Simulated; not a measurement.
# Cu(100) + 2 layers Ni(100) / 5.0 Å vacuum / Cu(100) under bias

Wanted: I(V), the biased transmission and the potential profile of Cu(100) + 2 layers Ni(100) / 5.0 Å vacuum / Cu(100).

Program: an electronic-structure code. Level of theory: plane-wave DFT, PBE, PAW files, collinear spin; density and current solved under bias between two reservoirs (Landauer), atoms on ideal sites. Results are calculated unless marked as measured.

## 1. The starting structure

The cell holds 30 atoms: 28 Cu and 2 Ni. Its edges and angles: a = 2.556 Å, b = 2.556 Å, c = 69.410 Å, α = 90.0°, β = 90.0°, γ = 90.0°. It derives from Cu and Ni. Regions: left lead, 16 atoms (14 Cu and 2 Ni); right lead, 14 atoms (14 Cu). Vacuum lies along c.

## 2. Under bias

The density is solved on a 8×8 mesh with one point along the slab's normal, since vacuum closes the cell; the transmission takes a finer 16×16 mesh, because tunnelling weighs small parts of the zone. The current is taken at 300 K, and the energy step of 0.036 eV resolves that Fermi function; the density is filled with the wider smearing of 0.1 eV, which the coarser mesh needs. The outer part of each lead acts as a reservoir. Both signs of the bias are run because the two electrodes differ.

File input.yaml:

```yaml
crystal:
  lattice:
    - [2.5561627297, 0.0, 0.0]
    - [0.0, 2.5561627297, 0.0]
    - [0.0, 0.0, 69.409886484]
  atoms:
    - { symbol: Cu, position: [0.0, 0.0, 0.1008501865] }
    - { symbol: Cu, position: [0.5, 0.5, 0.1268908573] }
    - { symbol: Cu, position: [0.0, 0.0, 0.152931528] }
    - { symbol: Cu, position: [0.5, 0.5, 0.1789721988] }
    - { symbol: Cu, position: [0.0, 0.0, 0.2050128695] }
    - { symbol: Cu, position: [0.5, 0.5, 0.2310535402] }
    - { symbol: Cu, position: [0.0, 0.0, 0.257094211] }
    - { symbol: Cu, position: [0.5, 0.5, 0.2831348817] }
    - { symbol: Cu, position: [0.0, 0.0, 0.3091755525] }
    - { symbol: Cu, position: [0.5, 0.5, 0.3352162232] }
    - { symbol: Cu, position: [0.0, 0.0, 0.3612568939] }
    - { symbol: Cu, position: [0.5, 0.5, 0.3872975647] }
    - { symbol: Cu, position: [0.0, 0.0, 0.4133382354] }
    - { symbol: Cu, position: [0.5, 0.5, 0.4393789062] }
    - { symbol: Ni, position: [0.0, 0.0, 0.4644612431], spin: 1.0 }
    - { symbol: Ni, position: [0.5, 0.5, 0.4885852463], spin: 1.0 }
    - { symbol: Cu, position: [0.5, 0.5, 0.5606210938] }
    - { symbol: Cu, position: [0.0, 0.0, 0.5866617646] }
    - { symbol: Cu, position: [0.5, 0.5, 0.6127024353] }
    - { symbol: Cu, position: [0.0, 0.0, 0.6387431061] }
    - { symbol: Cu, position: [0.5, 0.5, 0.6647837768] }
    - { symbol: Cu, position: [0.0, 0.0, 0.6908244475] }
    - { symbol: Cu, position: [0.5, 0.5, 0.7168651183] }
    - { symbol: Cu, position: [0.0, 0.0, 0.742905789] }
    - { symbol: Cu, position: [0.5, 0.5, 0.7689464598] }
    - { symbol: Cu, position: [0.0, 0.0, 0.7949871305] }
    - { symbol: Cu, position: [0.5, 0.5, 0.8210278012] }
    - { symbol: Cu, position: [0.0, 0.0, 0.847068472] }
    - { symbol: Cu, position: [0.5, 0.5, 0.8731091427] }
    - { symbol: Cu, position: [0.0, 0.0, 0.8991498135] }
magnetization:
  spin_polarized: true
kpoints:
  mp_grid: { grid: [8, 8, 1] }
hamiltonian:
  xc: pbe
scf:
  occupations: { method: fermi_dirac, width: 0.1 }
  max_iter: 80
output:
  current_voltage:
    leads: [[6, 8], [22, 24]]
    bias: [0.5, -0.5, 1.0, -1.0]
    kmesh: [16, 16]
    de: 0.036
    electrode_ends: [15, 16]
  write_potential: true
  write_density: true
  volumetric_format: npy
  elf: true
```

The run is started by

```sh
$ dft run input.yaml --threads 4 --pin off --max-ram 15360MiB --backend cpu --events-out ev --progress --plain --runs-dir out
```

Numbers of over 12 decimals in the logs are rounded to 6 here.

The program printed:

```text
Engine: dft, x86_64-unknown-linux-gnu
Pseudopotentials: kind: paw
Pseudopotential: Cu, paw, valence charge 19, recommended cutoff 420 eV (normal), Cu.paw
Pseudopotential: Ni, paw, valence charge 18, recommended cutoff 420 eV (normal), Ni.paw
Functional definition: PBE
  parameter kappa = 0.804
  parameter beta = 0.066725
  exchange = pbe_x(kappa = kappa, mu = beta*pi^2/3)
  correlation = pbe_c(beta = beta)
Crystal: 30 atoms, lattice volume = 453.522 Å³
Basis set: ecut = 420 eV, 8915 PW (Γ)
Bands: 342, of which v1, the nominal top of the filled ones, is band 284 counted from 1 (283 counted from 0)
Symmetry: 8 space group operations
Space group: P4mm (ITA 99), of the structure as read, at distance tolerance 7.7e-5 Å
Magnetic group: BNS 99.163 (UNI 823), of the structure as read, at distance tolerance 7.7e-5 Å
k-points: 15 of 64
Non-local potential: Cu, projectors of the file, l = 0: 3, l = 1: 2, l = 2: 3, l = 3: 1
Non-local potential: Ni, projectors of the file, l = 0: 3, l = 1: 2, l = 2: 3, l = 3: 1
PAW form: soft (Blöchl's): semilocal exchange-correlation on the pseudo side does not see the compensation charge
PAW one-centre angular grid: Cu, 590 points (default); XC on 64 Gauss nodes
PAW one-centre angular grid: Ni, 590 points (default); XC on 64 Gauss nodes
Starting moments: Σ|m| = 2 μB on 2 of 30 sites
Initial wavefunctions: pseudopotential atomic-orbital guess
Functional: x = pbe(κ = 0.804, μ = 0.219515), c = pbe(β = 0.066725)
SCF iter   1: F=—  HF=-197203.691754 eV  |F-HF|=—  |Δ(HF+E_count)|=         —  Δρ=1.27e-1 (↑1.19e-1 ↓1.27e-1)  dr2=5.73e2  dr2_m=2.87e0  M=0.264 μB ∫|m|=0.321 μB  β_m=0.30  ethr=3.10e-3  ⟨swp⟩=5.7  Hψ=36415  notcnv=0  defer=555
Mixer restart at iter 1: flushing history
preconditioner: auto → LDOS  [metal: Δε(μ)=0.008 eV  Ē_g=8.591 eV  σ=0.100 eV  W_gap=0.02  n_scr=186 (ndim 8)  ℏωp=31.6 eV  f_vac=0.208  D(μ)=18.05/eV (n_scr^D=150)]
spin=Collinear: LDOS preconditioning applied to the charge; magnetization (m = ρ↑ − ρ↓) channel mixes plain (no charge-response kernel on spin).
SCF iter   2: F=—  HF=-197180.960406 eV  |F-HF|=—  |Δ(HF+E_count)|=    2.27e1  Δρ=4.61e-2 (↑1.58e-2 ↓4.61e-2)  dr2=1.68e2  dr2_m=1.31e0  M=0.292 μB ∫|m|=0.368 μB  β_m=0.30  ethr=3.10e-3  ⟨swp⟩=3.0  Hψ=22137  notcnv=0  defer=1150
SCF iter   3: F=—  HF=-197180.536145 eV  |F-HF|=—  |Δ(HF+E_count)|=   4.24e-1  Δρ=3.00e-2 (↑2.42e-2 ↓3.00e-2)  dr2=7.74e1  dr2_m=1.45e-1  M=0.627 μB ∫|m|=0.744 μB  β_m=0.30  ethr=3.10e-3  ⟨swp⟩=2.0  Hψ=16628  notcnv=0  defer=1228
SCF iter   4: F=—  HF=-197181.104813 eV  |F-HF|=—  |Δ(HF+E_count)|=   5.69e-1  Δρ=1.30e-2 (↑1.30e-2 ↓9.37e-3)  dr2=3.06e0  dr2_m=4.56e-1  M=1.174 μB ∫|m|=1.319 μB  β_m=0.60  ethr=3.10e-3  ⟨swp⟩=2.0  Hψ=12204  notcnv=0  defer=1182
SCF iter   5: F=—  HF=-197181.900131 eV  |F-HF|=—  |Δ(HF+E_count)|=   7.95e-1  Δρ=1.32e-2 (↑1.32e-2 ↓1.20e-2)  dr2=2.01e0  dr2_m=6.11e-3  M=1.250 μB ∫|m|=1.432 μB  β_m=0.48  ethr=5.38e-4  ⟨swp⟩=2.3  Hψ=17081  notcnv=0  defer=1191
SCF iter   6: F=—  HF=-197181.551519 eV  |F-HF|=—  |Δ(HF+E_count)|=   3.49e-1  Δρ=6.21e-3 (↑6.21e-3 ↓3.96e-3)  dr2=5.46e-1  dr2_m=3.67e-2  M=1.288 μB ∫|m|=1.515 μB  β_m=0.40  ethr=3.54e-4  ⟨swp⟩=2.2  Hψ=19173  notcnv=0  defer=1194
SCF iter   7: F=—  HF=-197181.514784 eV  |F-HF|=—  |Δ(HF+E_count)|=   3.67e-2  Δρ=1.49e-3 (↑1.11e-3 ↓1.49e-3)  dr2=4.50e-2  dr2_m=2.98e-3  M=1.254 μB ∫|m|=1.465 μB  β_m=0.42  ethr=9.62e-5  ⟨swp⟩=2.0  Hψ=15167  notcnv=0  defer=1200
SCF iter   8: F=—  HF=-197181.513789 eV  |F-HF|=—  |Δ(HF+E_count)|=   9.95e-4  Δρ=7.98e-4 (↑6.32e-4 ↓7.98e-4)  dr2=1.34e-2  dr2_m=8.72e-4  M=1.248 μB ∫|m|=1.460 μB  β_m=0.55  ethr=7.92e-6  ⟨swp⟩=1.9  Hψ=13935  notcnv=0  defer=1195
SCF iter   9: F=—  HF=-197181.515641 eV  |F-HF|=—  |Δ(HF+E_count)|=   1.85e-3  Δρ=4.64e-4 (↑4.07e-4 ↓4.64e-4)  dr2=7.28e-3  dr2_m=1.34e-4  M=1.233 μB ∫|m|=1.451 μB  β_m=0.43  ethr=2.35e-6  ⟨swp⟩=2.0  Hψ=14848  notcnv=0  defer=1195
SCF iter  10: F=—  HF=-197181.515396 eV  |F-HF|=—  |Δ(HF+E_count)|=   2.45e-4  Δρ=1.17e-4 (↑9.18e-5 ↓1.17e-4)  dr2=1.45e-4  dr2_m=2.75e-5  M=1.232 μB ∫|m|=1.451 μB  β_m=0.49  ethr=1.28e-6  ⟨swp⟩=2.0  Hψ=13231  notcnv=0  defer=1196
SCF iter  11: F=—  HF=-197181.515433 eV  |F-HF|=—  |Δ(HF+E_count)|=   3.67e-5  Δρ=5.43e-5 (↑4.06e-5 ↓5.43e-5)  dr2=8.33e-5  dr2_m=3.17e-6  M=1.233 μB ∫|m|=1.452 μB  β_m=0.48  ethr=2.55e-8  ⟨swp⟩=2.3  Hψ=15815  notcnv=0  defer=1195
SCF iter  12: F=—  HF=-197181.515433 eV  |F-HF|=—  |Δ(HF+E_count)|=   5.64e-7  Δρ=2.54e-5 (↑2.54e-5 ↓2.27e-5)  dr2=2.78e-5  dr2_m=3.80e-7  M=1.233 μB ∫|m|=1.452 μB  β_m=0.50  ethr=1.47e-8  ⟨swp⟩=1.8  Hψ=11733  notcnv=0  defer=1196
SCF iter  13: F=—  HF=-197181.515436 eV  |F-HF|=—  |Δ(HF+E_count)|=   3.05e-6  Δρ=2.12e-5 (↑1.57e-5 ↓2.12e-5)  dr2=6.15e-6  dr2_m=3.04e-7  M=1.232 μB ∫|m|=1.451 μB  β_m=0.50  ethr=4.90e-9  ⟨swp⟩=1.9  Hψ=12792  notcnv=0  defer=1195
SCF iter  14: F=—  HF=-197181.515438 eV  |F-HF|=—  |Δ(HF+E_count)|=   1.84e-6  Δρ=8.72e-6 (↑7.87e-6 ↓8.72e-6)  dr2=2.60e-6  dr2_m=7.93e-8  M=1.232 μB ∫|m|=1.451 μB  β_m=0.48  ethr=1.08e-9  ⟨swp⟩=2.2  Hψ=16626  notcnv=0  defer=1195
SCF iter  15: F=—  HF=-197181.515438 eV  |F-HF|=—  |Δ(HF+E_count)|=   1.29e-7  Δρ=5.99e-6 (↑5.28e-6 ↓5.99e-6)  dr2=5.28e-7  dr2_m=1.26e-8  M=1.232 μB ∫|m|=1.451 μB  β_m=0.41  ethr=4.57e-10  ⟨swp⟩=2.1  Hψ=14449  notcnv=0  defer=1195
SCF iter  16: F=—  HF=-197181.515438 eV  |F-HF|=—  |Δ(HF+E_count)|=   6.27e-8  Δρ=2.74e-6 (↑2.21e-6 ↓2.74e-6)  dr2=1.56e-7  dr2_m=4.05e-9  M=1.232 μB ∫|m|=1.451 μB  β_m=0.36  ethr=9.30e-11  ⟨swp⟩=2.3  Hψ=18385  notcnv=0  defer=1195
SCF iter  17: F=—  HF=-197181.515438 eV  |F-HF|=—  |Δ(HF+E_count)|=  2.33e-10  Δρ=2.29e-6 (↑8.15e-7 ↓2.29e-6)  dr2=3.22e-7  dr2_m=4.73e-9  M=1.232 μB ∫|m|=1.451 μB  β_m=0.58  ethr=2.75e-11  ⟨swp⟩=2.1  Hψ=14268  notcnv=0  defer=1195
SCF iter  18: F=—  HF=-197181.515438 eV  |F-HF|=—  |Δ(HF+E_count)|=   1.17e-8  Δρ=2.03e-6 (↑9.01e-7 ↓2.03e-6)  dr2=1.93e-7  dr2_m=2.46e-9  M=1.232 μB ∫|m|=1.451 μB  β_m=0.48  ethr=2.75e-11  ⟨swp⟩=1.1  Hψ=10270  notcnv=0  defer=1195
SCF iter  19: F=-197181.515438 eV  HF=-197181.515438 eV  |F-HF|=4.71e-8  |Δ(HF+E_count)|=  5.82e-11  Δρ=8.36e-7 (↑2.82e-7 ↓8.36e-7)  dr2=4.83e-8  dr2_m=5.82e-10  M=1.232 μB ∫|m|=1.451 μB  ethr=1.76e-11  ⟨swp⟩=11.7  Hψ=47959  notcnv=0
SCF 1 converged in 19 iterations: F = -197181.515438 eV  dr2 = 4.83e-8
  greatest PAW one-centre occupation: 1.001 electrons in one spin orbital (limit 2), on the Ni atom at site 15 (counted from 0), in its partial waves of l = 1
bias +0 V, iteration  1: dr2 6.62e-2 eV, mean Fermi level 12.1082 eV
bias +0 V, iteration  2: dr2 3.07e-2 eV, mean Fermi level 12.1077 eV
bias +0 V, iteration  3: dr2 2.60e-2 eV, mean Fermi level 12.1118 eV
bias +0 V, iteration  4: dr2 9.81e-3 eV, mean Fermi level 12.1103 eV
bias +0 V, iteration  5: dr2 3.84e-3 eV, mean Fermi level 12.1104 eV
bias +0 V, iteration  6: dr2 1.73e-4 eV, mean Fermi level 12.1100 eV
bias +0 V, iteration  7: dr2 7.36e-5 eV, mean Fermi level 12.1095 eV
bias +0 V, iteration  8: dr2 1.66e-5 eV, mean Fermi level 12.1102 eV
bias +0 V, iteration  9: dr2 7.45e-6 eV, mean Fermi level 12.1100 eV
bias +0 V, iteration 10: dr2 1.07e-5 eV, mean Fermi level 12.1100 eV
bias +0 V, iteration 11: dr2 7.33e-6 eV, mean Fermi level 12.1099 eV
bias +0 V, iteration 12: dr2 3.81e-7 eV, mean Fermi level 12.1099 eV
bias +0 V, iteration 13: dr2 4.11e-7 eV, mean Fermi level 12.1099 eV
bias +0 V, iteration 14: dr2 1.35e-7 eV, mean Fermi level 12.1099 eV
bias +0 V, iteration 15: dr2 7.66e-7 eV, mean Fermi level 12.1099 eV
bias +0 V, iteration 16: dr2 9.72e-8 eV, mean Fermi level 12.1099 eV
bias +0.5 V, iteration  1: dr2 2.79e2 eV, mean Fermi level 12.0587 eV
bias +0.5 V, iteration  2: dr2 1.16e2 eV, mean Fermi level 12.0596 eV
bias +0.5 V, iteration  3: dr2 1.00e1 eV, mean Fermi level 12.1027 eV
bias +0.5 V, iteration  4: dr2 1.13e0 eV, mean Fermi level 12.0679 eV
bias +0.5 V, iteration  5: dr2 1.00e0 eV, mean Fermi level 12.1247 eV
bias +0.5 V, iteration  6: dr2 5.31e-1 eV, mean Fermi level 12.1039 eV
bias +0.5 V, iteration  7: dr2 2.14e-1 eV, mean Fermi level 12.0979 eV
bias +0.5 V, iteration  8: dr2 5.88e-2 eV, mean Fermi level 12.0959 eV
bias +0.5 V, iteration  9: dr2 4.88e-3 eV, mean Fermi level 12.0977 eV
bias +0.5 V, iteration 10: dr2 3.70e-4 eV, mean Fermi level 12.0987 eV
bias +0.5 V, iteration 11: dr2 1.35e-4 eV, mean Fermi level 12.0981 eV
bias +0.5 V, iteration 12: dr2 8.12e-4 eV, mean Fermi level 12.0978 eV
bias +0.5 V, iteration 13: dr2 2.45e-4 eV, mean Fermi level 12.0984 eV
bias +0.5 V, iteration 14: dr2 5.27e-5 eV, mean Fermi level 12.0982 eV
bias +0.5 V, iteration 15: dr2 2.29e-5 eV, mean Fermi level 12.0983 eV
bias +0.5 V, iteration 16: dr2 1.53e-5 eV, mean Fermi level 12.0982 eV
bias +0.5 V, iteration 17: dr2 5.61e-6 eV, mean Fermi level 12.0983 eV
bias +0.5 V, iteration 18: dr2 2.70e-6 eV, mean Fermi level 12.0982 eV
bias +0.5 V, iteration 19: dr2 7.93e-7 eV, mean Fermi level 12.0982 eV
bias +0.5 V, iteration 20: dr2 1.90e-7 eV, mean Fermi level 12.0982 eV
bias +0.5 V, iteration 21: dr2 2.70e-8 eV, mean Fermi level 12.0982 eV
bias -0.5 V, iteration  1: dr2 1.61e-1 eV, mean Fermi level 12.1254 eV
bias -0.5 V, iteration  2: dr2 7.46e-2 eV, mean Fermi level 12.1242 eV
bias -0.5 V, iteration  3: dr2 9.04e-3 eV, mean Fermi level 12.1251 eV
[...]
bias -1 V, iteration  4: dr2 2.10e-2 eV, mean Fermi level 12.1319 eV
bias -1 V, iteration  5: dr2 5.34e-3 eV, mean Fermi level 12.1354 eV
bias -1 V, iteration  6: dr2 6.64e-4 eV, mean Fermi level 12.1347 eV
bias -1 V, iteration  7: dr2 6.32e-5 eV, mean Fermi level 12.1353 eV
bias -1 V, iteration  8: dr2 2.92e-5 eV, mean Fermi level 12.1357 eV
bias -1 V, iteration  9: dr2 6.81e-5 eV, mean Fermi level 12.1352 eV
bias -1 V, iteration 10: dr2 1.45e-5 eV, mean Fermi level 12.1354 eV
bias -1 V, iteration 11: dr2 2.95e-6 eV, mean Fermi level 12.1354 eV
bias -1 V, iteration 12: dr2 2.61e-7 eV, mean Fermi level 12.1355 eV
bias -1 V, iteration 13: dr2 1.14e-7 eV, mean Fermi level 12.1355 eV
bias -1 V, iteration 14: dr2 1.85e-7 eV, mean Fermi level 12.1354 eV
bias -1 V, iteration 15: dr2 6.84e-8 eV, mean Fermi level 12.1355 eV
transmission: 333 of 3330 steps passed
transmission: 666 of 3330 steps passed
[...]
transmission: 3330 of 3330 steps passed
WARN: The output density's exchange-correlation potential varies sharply where the density is thin. Do not read a vacuum level from v_tot or v_xc, or from such a field of the output density. On a cell that repeats whose density bears no net charge and no dipole along the vacuum's axis use v_es (v_loc + v_h of the components); under efield.dipole_correction with no amplitude use v_es + v_field, which holds any externa [...]
SCF converged after 19 iterations
Magnetization: 1.2319 μB (284.6159 up, 283.3841 down)
Absolute magnetization: 1.4568 μB (∫|ρ↑−ρ↓|, with the PAW one-centre terms)
Spin contamination: 0.2841 ħ² per cell (⟨S²⟩ above its minimum at these occupations)
Per-site moments (μB) at R_I (Å): [(7.542290774266403e-5, 1.054417), (6.199957091407012e-5, 1.054417), (4.514854870199093e-6, 1.054417), (0.000142187, 1.054417), (0.000205323, 1.054417), (-0.000143399, 1.054417), (0.000146577, 1.054417), (0.000107305, 1.054417), (8.432357228377237e-5, 1.054417), (0.000111476, 1.054417), (-0.000667914, 1.054417), (-0.000818009, 1.054417), (-0.00473155, 1.054417), (-0.00295582, 1.03519 [...]
Free energy (F): -197181.515438 eV
Harris-Foulkes:  -197181.515438 eV  (|F-HF|=4.71e-8)
Internal energy: -197181.025636 eV  (E = F + TS)
E sigma→0 (E₀):  -197181.270537 eV
Entropy (-TS):   -0.489803 eV (-16.327 meV/atom)
Fermi energy:    12.103469 eV
--- Per-component energies (eV) ---
  E_band       = -13293.197701
  E_kinetic    = 8958.461658
  E_local      = -1421004.890477  (includes V_loc(G=0)·N_el)
  E_nonlocal   = 12200.466780
  E_hartree    = 701861.522114
  E_xc         = -2670.768691
  E_vxc        = -3445.813361  (∫ρ·V_xc dr)
  E_paw        = -49832.308259  (= ΣΔE_a)
  E_vpaw       = -13724.600168  (= ΣTr[D̂ρ^β])
  E_aug_tail   = 0.009001  (compensation charges beyond the density's cutoff)
  E_ewald      = 553306.482239
  E_smearing   = -0.489803  (= −TS)
  E_closure    = -0.000000  (closes the sum)
  Σ components = -197181.515438   (vs F -197181.515438, Δ=0.00e0)
--- Band table (eV; the first three rows and the last of 30) ---
  k-point 0 ↑: bands = [... 280 lower, 10.6365, 10.6386, 10.6433, 10.6449, 10.6449, 10.6523, 10.6523, 10.7295, ... 54 higher]
  k-point 1 ↑: bands = [... 280 lower, 10.5917, 10.6475, 10.6496, 10.6528, 10.8681, 10.8866, 10.9151, 10.9555, ... 54 higher]
  k-point 2 ↑: bands = [... 280 lower, 10.6164, 10.6930, 10.6951, 10.7882, 11.0604, 11.2010, 11.3007, 11.3571, ... 54 higher]
  k-point 14 ↓: bands = [... 280 lower, 14.6274, 14.6274, 15.0877, 15.0877, 15.2947, 15.2947, 15.7283, 15.7283, ... 54 higher]
--- Current–voltage curve ---
  leads      : [6, 8] from 7.00 to 30.50 and [22, 24] from 38.91 to 62.41 Å, reservoirs outside 21.95 and 47.46
  electrodes : end at 33.91 and 38.91 Å
  density    : 349 bands, filled at a thermal energy of 1.000e-1 eV; current at 300 K
  bias (V)   current (A)   every other point   every other energy   edges, levels   drop (V)   electrons moved   misfit (meV)   iterations
        +0      0.0000e0            0.0000e0             0.0000e0        0.0000e0     +0.000            0.00e0           42.2   16
      +0.5     1.9635e-6           1.8006e-6            1.9480e-6       1.8192e-9     +0.488           6.17e-3           42.9   21
      -0.5    -1.3976e-6          -1.4445e-6           -1.3977e-6      3.0707e-14     -0.491          -7.39e-3           41.8   15
        +1     4.0087e-6           3.7606e-6            4.0205e-6      1.1835e-11     +0.974           1.18e-2           43.4   18
        -1    -2.8160e-6          -2.8641e-6           -2.8152e-6      3.8850e-10     -0.981          -1.47e-2           41.2   15
  At 0 V the conductance is 2.4372e-6 S, 3.7300e13 S/m².
```

Run time: 31 min. Hardware: 4 threads of Intel Xeon 6975P-C (Granite Rapids), shared host; peak memory 7.1 GiB; 2 h of CPU time.

In the SCF lines HF is the Harris–Foulkes energy and dr2 the Hartree energy of the density residual, in eV; the loop may stop once dr2 is under the threshold and the program's other checks hold. Hψ counts applications of the Hamiltonian.

This step gave:

```yaml
free_energy: -197181.5154 eV
energy_at_zero_smearing: -197181.2705 eV
fermi_energy: 12.10 eV
magnetization: 1.232 μB
absolute_magnetization: 1.457 μB
conductance_at_0_v: 3.73e13 S/m²
conductance_at_0_v_per_cell: 0.03146 G₀
current_at_0p5_v: 1.96e-6 A
voltage_drop_at_0p5_v: 0.4877 V
current_at_minus_0p5_v: -1.40e-6 A
voltage_drop_at_minus_0p5_v: -0.4906 V
current_at_1_v: 4.01e-6 A
voltage_drop_at_1_v: 0.9742 V
current_at_minus_1_v: -2.82e-6 A
voltage_drop_at_minus_1_v: -0.9805 V
cell_area: 6.534 Å²
```

Cell area 6.534 Å². The current through one cell by bias:

```csv
bias (V),I (μA),current ampere up (μA),current_ampere down (μA)
-1.000,-2.82,-1.46,-1.35
-0.500,-1.40,-0.739,-0.658
0.000,0,0,0
0.500,1.96,0.804,1.16
1.000,4.01,2.00,2.01
```

Curves for up to five of the biases; the window between the two Fermi levels is ±V/2. The transmission per spin, zone mean, spin up by energy, zero at the mean Fermi level; read off at these points:

```csv
energy (eV),0 V,0.5 V,-0.5 V,1 V,-1 V
-0.792,-,-,-,0.0202,0.0262
-0.684,-,-,-,0.0248,0.0264
-0.576,-,-,-,0.0436,0.0272
-0.468,-,0.0271,0.0289,0.115,0.0286
-0.324,-,0.0386,0.0309,0.0454,0.0307
-0.216,0.0342,0.0368,0.0331,0.0293,0.0326
-0.108,0.0363,0.0386,0.0354,0.0519,0.0347
0.000,0.0390,0.0410,0.0379,0.0446,0.0371
0.108,0.0419,0.0438,0.0407,0.0470,0.0397
0.216,0.0451,0.0473,0.0438,0.0503,0.0425
0.324,-,0.0510,0.0470,0.0537,0.0451
0.468,-,0.0567,0.0518,0.0597,0.0495
0.576,-,-,-,0.0648,0.0530
0.684,-,-,-,0.0704,0.0565
0.792,-,-,-,0.0766,0.0604
```

Curves for up to five of the biases; the window between the two Fermi levels is ±V/2. Transmission per spin, zone mean, spin down against energy, zero at the mean Fermi level; read off at these points:

```csv
energy (eV),0 V,0.5 V,-0.5 V,1 V,-1 V
-0.792,-,-,-,0.0180,0.0664
-0.720,-,-,-,0.0199,0.0530
-0.648,-,-,-,0.0209,0.0399
-0.612,-,-,-,0.0218,0.0297
-0.540,-,0.0218,0.0597,0.0280,0.0238
-0.468,-,0.0471,0.0529,0.0235,0.0173
-0.396,-,0.0385,0.0427,0.0195,0.0223
-0.360,-,0.0307,0.0303,0.0229,0.0314
-0.288,0.0572,0.0386,0.0198,0.0364,0.0353
-0.216,0.0551,0.0778,0.0201,0.0427,0.0312
-0.144,0.0426,0.122,0.0260,0.0367,0.0322
-0.108,0.0348,0.0711,0.0345,0.0406,0.0326
-0.036,0.0202,0.0624,0.0372,0.0631,0.0339
0.000,0.0209,0.0690,0.0360,0.0904,0.0345
0.036,0.0241,0.0615,0.0361,0.103,0.0357
0.108,0.0321,0.0434,0.0376,0.0783,0.0370
0.144,0.0443,0.0449,0.0386,0.0832,0.0378
0.216,0.0426,0.0229,0.0402,0.0843,0.0396
0.288,0.0432,0.0294,0.0424,0.0590,0.0413
0.360,-,0.0549,0.0443,0.0440,0.0429
0.396,-,0.0510,0.0454,0.0292,0.0439
0.468,-,0.0522,0.0477,0.0312,0.0460
0.540,-,0.0532,0.0500,0.0423,0.0482
0.612,-,-,-,0.0632,0.0502
0.648,-,-,-,0.0686,0.0514
0.720,-,-,-,0.0649,0.0538
0.792,-,-,-,0.0689,0.0562
```

Open channels of the leads at 0 V, zone mean against energy, zero at the Fermi level:

```csv
energy (eV),channels left up,channels_left down,channels right up,channels_right down
-0.288,0.895,0.895,0.895,0.895
-0.252,0.863,0.863,0.863,0.863
-0.216,0.863,0.863,0.863,0.863
-0.180,0.879,0.879,0.879,0.879
-0.144,0.895,0.895,0.895,0.895
-0.108,0.895,0.895,0.895,0.895
-0.072,0.895,0.895,0.895,0.895
-0.036,0.895,0.895,0.863,0.863
0.000,0.926,0.926,0.926,0.926
0.036,0.926,0.926,0.926,0.926
0.072,0.926,0.926,0.926,0.926
0.108,0.926,0.926,0.926,0.926
0.144,0.926,0.926,0.926,0.926
0.180,0.895,0.895,0.895,0.895
0.216,0.926,0.926,0.926,0.926
0.252,0.926,0.926,0.926,0.926
0.288,0.926,0.926,0.926,0.926
```

(Part 1 of 2 ends here.)

[Logs are printed without paths, hosts, clocks, repeated set-up lines and the standing remarks that a program may print on its own settings, such as how far it seeks lower states.]

[Hosts, paths, dates, database ids (printed as entryN), source tags and the programs' standing remarks are cut or masked in the printed files.]
